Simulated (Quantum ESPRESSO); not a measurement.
# Carriers in Al3Ga5N8 (alloy, x = 0.625, one random ordering in a cell of 16 atoms, cell built by hand), part 2 of 7

Aim: where do the bands of Al3Ga5N8 (alloy, x = 0.625, one random ordering in a cell of 16 atoms, cell built by hand) have their extrema, how heavy are electrons and holes, and what Seebeck coefficient follows?

Quantum ESPRESSO 7.5; DFT PBEsol, scalar-relativistic, plane waves, GBRV ultrasoft pseudopotentials.

So far, gap on the ground-state mesh (eV): step 2 (a first look on a coarse mesh) 2.49.

The structure was built from a prototype and need not be the compound's stable phase.

### Step 3. Relaxation

Gaps and masses hang on the geometry, which is therefore relaxed at this level first.

File relax.in:

```
&control
   calculation = 'vc-relax'
   prefix = 'x'
   outdir = './tmp'
   pseudo_dir = './pseudo'
   tprnfor = .true.
   tstress = .true.
   forc_conv_thr = 2.0d-05
   etot_conv_thr = 1.0d-07
   nstep = 40
/
&system
   ibrav = 0
   nat = 16
   ntyp = 3
   ecutwfc = 45.0
   ecutrho = 270.0
   occupations = 'fixed'
   nbnd = 74
/
&electrons
   conv_thr = 1.0d-11
   mixing_beta = 0.7
   electron_maxstep = 100
/
&ions
/
&cell
   press_conv_thr = 0.1
/
ATOMIC_SPECIES
 Ga     69.7230  Ga.upf
 Al     26.9815  Al.upf
 N      14.0070  N.upf
CELL_PARAMETERS angstrom
    -3.150161000    3.150161000    4.455000000
     3.150161000   -3.150161000    4.455000000
     3.150161000    3.150161000   -4.455000000
ATOMIC_POSITIONS crystal
 Ga     0.250000000   0.250000000   0.500000000
 Ga     0.250000000   0.750000000   0.000000000
 Al     0.250000000   0.750000000   0.500000000
 Al     0.250000000   0.250000000   0.000000000
 Al     0.750000000   0.750000000   0.000000000
 Ga     0.750000000   0.250000000   0.500000000
 Ga     0.750000000   0.250000000   0.000000000
 Ga     0.750000000   0.750000000   0.500000000
 N      0.375000000   0.625000000   0.750000000
 N      0.375000000   0.125000000   0.250000000
 N      0.375000000   0.125000000   0.750000000
 N      0.375000000   0.625000000   0.250000000
 N      0.875000000   0.125000000   0.250000000
 N      0.875000000   0.625000000   0.750000000
 N      0.875000000   0.625000000   0.250000000
 N      0.875000000   0.125000000   0.750000000
K_POINTS automatic
 6 6 6 0 0 0
```

Started as:

```sh
$ OMP_NUM_THREADS=1 mpirun -n 4 pw.x -nk 4 -in relax.in > relax.out
```

The log of the run:

```text
[banner, memory and clock lines left out]
Program PWSCF v.7.5

     Message from routine setup:
     using ibrav=0 with symmetry is DISCOURAGED, use correct ibrav instead

     G-vector sticks info

     bravais-lattice index     =            0
     lattice parameter (alat)  =      11.9059  a.u.
     unit-cell volume          =    1193.3554 (a.u.)^3
     number of atoms/cell      =           16
     number of atomic types    =            3
     number of electrons       =       144.00
     number of Kohn-Sham states=           74
     kinetic-energy cutoff     =      45.0000  Ry
     charge density cutoff     =     270.0000  Ry
     scf convergence threshold =      1.0E-11
     mixing beta               =       0.7000
     number of iterations used =            8  plain     mixing
     energy convergence thresh.=      1.0E-07
     force convergence thresh. =      2.0E-05
     press convergence thresh. =      1.0E-01
     Exchange-correlation= SLA  PW   PSX  PSC
                           (   1   4  10   8   0   0   0)
     nstep                     =           40

     celldm(1)=  11.905883  celldm(2)=   0.000000  celldm(3)=   0.000000
     celldm(4)=   0.000000  celldm(5)=   0.000000  celldm(6)=   0.000000

     crystal axes: (cart. coord. in units of alat)
               a(1) = (  -0.500000   0.500000   0.707107 )
               a(2) = (   0.500000  -0.500000   0.707107 )
               a(3) = (   0.500000   0.500000  -0.707107 )

     reciprocal axes: (cart. coord. in units 2 pi/alat)
               b(1) = ( -0.000000  1.000000  0.707107 )
               b(2) = (  1.000000 -0.000000  0.707107 )
               b(3) = (  1.000000  1.000000  0.000000 )

     PseudoPot. # 1 for Ga read from file:
     ./pseudo/Ga.upf
     Pseudo is Ultrasoft + core correction, Zval = 19.0
     Using radial grid of  871 points,  6 beta functions with:
                l(1) =   0
                l(2) =   0
                l(3) =   1
                l(4) =   1
                l(5) =   2
                l(6) =   2
     Q(r) pseudized with  8 coefficients,  rinner =    1.250   1.250   1.250
                                                       1.250   1.250

     PseudoPot. # 2 for Al read from file:
     ./pseudo/Al.upf
     Pseudo is Ultrasoft + core correction, Zval =  3.0
     Using radial grid of  893 points,  3 beta functions with:
                l(1) =   0
                l(2) =   1
                l(3) =   2
     Q(r) pseudized with  8 coefficients,  rinner =    0.900   0.900   0.900
                                                       0.900   0.900

     PseudoPot. # 3 for N  read from file:
     ./pseudo/N.upf
     Pseudo is Ultrasoft + core correction, Zval =  5.0
     Using radial grid of  729 points,  4 beta functions with:
                l(1) =   0
                l(2) =   0
                l(3) =   1
                l(4) =   1
     Q(r) pseudized with  8 coefficients,  rinner =    0.900   0.900   0.900

     atomic species   valence    mass     pseudopotential
     Ga               19.00    69.72300     Ga( 1.00)
     Al                3.00    26.98150     Al( 1.00)
     N                 5.00    14.00700     N ( 1.00)

      8 Sym. Ops. (no inversion) found

   Cartesian axes

     site n.     atom                  positions (alat units)
         1        Ga     tau(   1) = (   0.2500000   0.2500000   0.0000000  )
         2        Ga     tau(   2) = (   0.2500000  -0.2500000   0.7071067  )
         3        Al     tau(   3) = (   0.5000000   0.0000000   0.3535534  )
         4        Al     tau(   4) = (   0.0000000   0.0000000   0.3535534  )
         5        Al     tau(   5) = (   0.0000000   0.0000000   1.0606601  )
         6        Ga     tau(   6) = (   0.0000000   0.5000000   0.3535534  )
         7        Ga     tau(   7) = (  -0.2500000   0.2500000   0.7071067  )
         8        Ga     tau(   8) = (   0.2500000   0.2500000   0.7071067  )
         9        N      tau(   9) = (   0.5000000   0.2500000   0.1767767  )
        10        N      tau(  10) = (   0.0000000   0.2500000   0.1767767  )
        11        N      tau(  11) = (   0.2500000   0.5000000  -0.1767767  )
        12        N      tau(  12) = (   0.2500000  -0.0000000   0.5303301  )
        13        N      tau(  13) = (  -0.2500000   0.5000000   0.5303301  )
        14        N      tau(  14) = (   0.2500000   0.5000000   0.5303301  )
        15        N      tau(  15) = (   0.0000000   0.2500000   0.8838834  )
        16        N      tau(  16) = (   0.0000000   0.7500000   0.1767767  )

     number of k points=    30
                       cart. coord. in units 2pi/alat
        k(    1) = (   0.0000000   0.0000000   0.0000000), wk =   0.0092593
        k(    2) = (   0.1666667   0.1666667   0.0000000), wk =   0.0370370
        k(    3) = (   0.3333333   0.3333333   0.0000000), wk =   0.0370370
        k(    4) = (  -0.5000000  -0.5000000   0.0000000), wk =   0.0185185
        k(    5) = (   0.1666667  -0.0000000   0.1178511), wk =   0.0740741
        k(    6) = (   0.3333333   0.1666667   0.1178511), wk =   0.1481481
        k(    7) = (   0.5000000   0.3333333   0.1178511), wk =   0.1481481
        k(    8) = (   0.3333333  -0.0000000   0.2357023), wk =   0.0740741
        k(    9) = (   0.5000000   0.1666667   0.2357023), wk =   0.1481481
        k(   10) = (   0.6666666   0.3333333   0.2357023), wk =   0.0740741
        k(   11) = (   0.1666667  -0.1666667   0.2357023), wk =   0.0740741
        k(   12) = (  -0.5000000   0.0000000  -0.3535534), wk =   0.0370370
        k(   13) = (  -0.3333333   0.1666667  -0.3535534), wk =   0.1481481
        k(   14) = (   0.3333333   0.3333333   0.2357023), wk =   0.0740741
        k(   15) = (   0.5000000   0.5000000   0.2357023), wk =   0.0370370
        k(   16) = (   0.0000000   0.0000000   0.2357023), wk =   0.0185185
[...]
Dense  grid:    89193 G-vectors     FFT dimensions: (  64,  64,  64)

     Smooth grid:    48767 G-vectors     FFT dimensions: (  54,  54,  54)

     Initial potential from superposition of free atoms

     starting charge     138.9929, renormalised to     144.0000
     Starting wfcs are  104 randomized atomic wfcs

     per-process dynamical memory:   151.5 Mb

     Self-consistent Calculation

     iteration #  1     ecut=    45.00 Ry     beta= 0.70
     Davidson diagonalization with overlap
     ethr =  1.00E-02,  avg # of iterations =  2.0

     total energy              =   -2245.77456805 Ry
     estimated scf accuracy    <      19.01401485 Ry

     iteration #  2     ecut=    45.00 Ry     beta= 0.70
     Davidson diagonalization with overlap
[...]
k(   24) = (   0.1666551   0.4999654   0.0000000), wk =   0.0740741
        k(   25) = (  -0.6666205  -0.3333103   0.0000000), wk =   0.0370370
        k(   26) = (  -0.0000000  -0.0000000   0.4723400), wk =   0.0185185
        k(   27) = (  -0.9999308  -0.1666551  -0.1180850), wk =   0.0740741
        k(   28) = (  -0.0000000   0.6666205   0.0000000), wk =   0.0370370
        k(   29) = (  -0.8332757  -0.1666551  -0.0000000), wk =   0.0370370
        k(   30) = (  -0.9999308  -0.9999308  -0.7085100), wk =   0.0092593

     Dense  grid:    89199 G-vectors     FFT dimensions: (  64,  64,  64)

     Smooth grid:    48583 G-vectors     FFT dimensions: (  54,  54,  54)

     Initial potential from superposition of free atoms

     starting charge     138.9929, renormalised to     144.0000
     Starting wfcs are  104 randomized atomic wfcs

     per-process dynamical memory:   151.6 Mb

     Self-consistent Calculation

[...]
c_bands:  1 eigenvalues not converged
     c_bands:  1 eigenvalues not converged
     c_bands:  1 eigenvalues not converged
     c_bands:  1 eigenvalues not converged
[...]
total energy              =   -2256.74596664 Ry
[...]
iteration # 10     ecut=    45.00 Ry     beta= 0.70
     Davidson diagonalization with overlap
     ethr =  5.95E-10,  avg # of iterations =  6.1

     total energy              =   -2256.74596805 Ry
     estimated scf accuracy    <       0.00000029 Ry

     iteration # 11     ecut=    45.00 Ry     beta= 0.70
     Davidson diagonalization with overlap
     ethr =  2.01E-10,  avg # of iterations =  2.8

     total energy              =   -2256.74596795 Ry
     estimated scf accuracy    <       0.00000045 Ry

     iteration # 12     ecut=    45.00 Ry     beta= 0.70
     Davidson diagonalization with overlap
     ethr =  2.01E-10,  avg # of iterations =  2.0

     total energy              =   -2256.74596801 Ry
     estimated scf accuracy    <       0.00000001 Ry

     iteration # 13     ecut=    45.00 Ry     beta= 0.70
     Davidson diagonalization with overlap
     ethr =  8.25E-12,  avg # of iterations =  3.3

     total energy              =   -2256.74596801 Ry
     estimated scf accuracy    <          1.4E-09 Ry

     iteration # 14     ecut=    45.00 Ry     beta= 0.70
     Davidson diagonalization with overlap
     ethr =  9.42E-13,  avg # of iterations =  2.3

     total energy              =   -2256.74596802 Ry
     estimated scf accuracy    <          5.3E-12 Ry

     iteration # 15     ecut=    45.00 Ry     beta= 0.70
     Davidson diagonalization with overlap
     ethr =  1.00E-13,  avg # of iterations =  3.4

     total energy              =   -2256.74596802 Ry
     estimated scf accuracy    <          1.5E-12 Ry

     iteration # 16     ecut=    45.00 Ry     beta= 0.70
     Davidson diagonalization with overlap
     ethr =  1.00E-13,  avg # of iterations =  1.0

     total energy              =   -2256.74596802 Ry
     estimated scf accuracy    <          1.7E-13 Ry

     iteration # 17     ecut=    45.00 Ry     beta= 0.70
     Davidson diagonalization with overlap
     ethr =  1.00E-13,  avg # of iterations =  1.0

     End of self-consistent calculation

[...]
k = 0.1667 0.1667-0.0000 (  6078 PWs)   bands (ev):

[...]
k = 0.3333 0.3333-0.0000 (  6102 PWs)   bands (ev):

[...]
k =-0.5000-0.5000-0.0000 (  6074 PWs)   bands (ev):

[...]
k = 0.3333 0.0000 0.2362 (  6079 PWs)   bands (ev):

[...]
k = 0.5000 0.1667 0.2362 (  6077 PWs)   bands (ev):

[...]
k = 0.6666 0.3333 0.2362 (  6047 PWs)   bands (ev):

[...]
k = 0.1667-0.1667 0.2362 (  6065 PWs)   bands (ev):

[...]
k =-0.5000-0.0000-0.3543 (  6086 PWs)   bands (ev):

[...]
k =-0.3333 0.1667-0.3543 (  6077 PWs)   bands (ev):

[...]
k = 0.3333 0.3333 0.2362 (  6076 PWs)   bands (ev):

[...]
k = 0.5000 0.5000 0.2362 (  6054 PWs)   bands (ev):

[...]
k = 0.0000 0.0000 0.2362 (  6074 PWs)   bands (ev):

[...]
k = 0.5000 0.3333 0.3543 (  6056 PWs)   bands (ev):

[...]
k = 0.0000-0.1667 0.3543 (  6072 PWs)   bands (ev):

[...]
k =-0.9999-0.3333-0.2362 (  6076 PWs)   bands (ev):

[...]
k =-0.8333-0.1667-0.2362 (  6074 PWs)   bands (ev):

[...]
k =-0.0000 0.5000-0.1181 (  6074 PWs)   bands (ev):

[...]
k =-0.8333-0.3333-0.1181 (  6062 PWs)   bands (ev):

[...]
k =-0.0000 0.3333 0.0000 (  6075 PWs)   bands (ev):

[...]
13.0864  13.4717

          k = 0.1667 0.5000 0.0000 (  6078 PWs)   bands (ev):

[...]
14.0723  14.2344

          k =-0.6666-0.3333 0.0000 (  6062 PWs)   bands (ev):

[...]
14.7008  14.7130

          k =-0.0000-0.0000 0.4723 (  6098 PWs)   bands (ev):

[...]
13.6691  13.9854

          k =-0.9999-0.1667-0.1181 (  6074 PWs)   bands (ev):

[...]
14.3609  14.4724

          k =-0.0000 0.6666 0.0000 (  6047 PWs)   bands (ev):

[...]
14.7033  14.8565

          k =-0.8333-0.1667-0.0000 (  6062 PWs)   bands (ev):

[...]
14.7511  14.7870

          k =-0.9999-0.9999-0.7085 (  6074 PWs)   bands (ev):

[...]
-82.8652 -82.8649 -82.8649 -82.8646 -82.8324 -82.8200 -82.8200  -5.4988
    -5.3690  -5.0940  -5.0940  -5.0384  -5.0326  -4.7577  -4.7577  -3.6446
    -3.6446  -3.6394  -3.6388  -3.6388  -3.6263  -3.6127  -3.5899  -3.5166
    -3.5166  -3.5077  -3.4906  -3.4825  -3.4825  -3.4582  -3.4460  -3.4259
    -3.4174  -3.2896  -2.8342  -2.8342  -2.7317  -2.5120  -1.8653  -1.8653
     4.0036   4.0427   4.0427   4.2608   4.8182   4.8444   5.4580   5.6371
     5.9833   5.9943   5.9943   6.3096   6.3652   6.3652   6.3786   6.6560
     7.8232   7.8232   8.2489   8.2489   8.4102   8.4102   8.5212   8.7069
    14.3584  14.4729

     highest occupied, lowest unoccupied level (ev):     9.3933   11.9038

!    total energy              =   -2256.74596802 Ry
     estimated scf accuracy    <          1.8E-14 Ry

     The total energy is the sum of the following terms:
     one-electron contribution =   -1925.55345100 Ry
     hartree contribution      =    1037.95586297 Ry
     xc contribution           =    -296.72176272 Ry
     ewald contribution        =   -1072.42661727 Ry

     convergence has been achieved in  17 iterations

     Forces acting on atoms (cartesian axes, Ry/au):

[...]
atom    9 type  3   force =    -0.00000000    0.00000082    0.00000531
     atom   10 type  3   force =    -0.00000000    0.00000207   -0.00000234
     atom   11 type  3   force =     0.00000082    0.00000000   -0.00000531
     atom   12 type  3   force =    -0.00000082   -0.00000000   -0.00000531
     atom   13 type  3   force =     0.00000207    0.00000000    0.00000234
     atom   14 type  3   force =    -0.00000207    0.00000000    0.00000234
     atom   15 type  3   force =    -0.00000000   -0.00000082    0.00000531
     atom   16 type  3   force =     0.00000000   -0.00000207   -0.00000234

     Total force =     0.000024     Total SCF correction =     0.000000

     Computing stress (Cartesian axis) and pressure

          total   stress  (Ry/bohr**3)                   (kbar)     P=       -0.02
  -0.00000005   0.00000000   0.00000000           -0.01        0.00        0.00
   0.00000000  -0.00000005  -0.00000000            0.00       -0.01       -0.00
   0.00000000  -0.00000000  -0.00000036            0.00       -0.00       -0.05

     XML data file, charge density, pseudopotentials, collected wavefunctions
```

Wall time 25 min (4 MPI ranks of Arm Neoverse V2, shared host); peak memory 0.27 GiB; 1.7 h of CPU time.

Step by step:

```tsv
step	energy less that of the first step (eV)	largest force (eV/Å)	volume (Å³)
1	0.0000	1.0992	176.84
2	-0.1305	0.5547	176.80
3	-0.1759	0.0302	176.38
4	-0.1761	0.0132	176.51
5	-0.1761	0.0033	176.53
6	-0.1761	0.0039	176.53
7	-0.1761	0.0031	176.52
8	-0.1761	0.0019	176.51
9	-0.1761	0.0020	176.51
10	-0.1761	0.0029	176.51
11	-0.1761	0.0029	176.51
12	-0.1761	0.0023	176.51
13	-0.1761	0.0008	176.51
14	-0.1761	0.0004	176.51
15	-0.1750	0.0004	176.51
```

```tsv
conventional cell, symmetrised	before	after	change
a (Å)	6.300	6.301	+0.0 %
b (Å)	6.300	6.301	+0.0 %
c (Å)	8.910	8.892	-0.2 %
volume (Å³/atom)	11.05	11.03	-0.2 %
```

The atoms that moved most (Å, as changes of fractional coordinates times the final cell):

```tsv
atom	dx	dy	dz	length
N9	0.000	0.000	0.045	0.045
N12	0.000	0.000	-0.045	0.045
N15	0.000	0.000	0.045	0.045
N11	0.000	0.000	-0.045	0.045
N16	0.000	0.032	0.024	0.040
N13	-0.032	0.000	-0.024	0.040
N10	0.000	-0.032	0.024	0.040
N14	0.032	0.000	-0.024	0.040
```

This step gave:

```
free energy                  : -30704.5931 eV
energy per atom              : -1919.0371 eV
volume per atom              : 11.03 Å³
pressure                     : -0.002333 GPa
gap on the ground-state mesh : 2.511 eV
```

The relaxation ends with a largest force of 3.7e-4 eV/Å.

(Part 2 of 7 ends here.)

[Launcher and loader lines and one remark on files are left out of these logs.]

[Logs are printed without paths, hosts, clocks, repeated set-up lines and the standing remarks that a program may print on its own settings, such as how far it seeks lower states.]

[Hosts, paths, dates, database ids (printed as entryN), source tags and the programs' standing remarks are cut or masked in the printed files.]
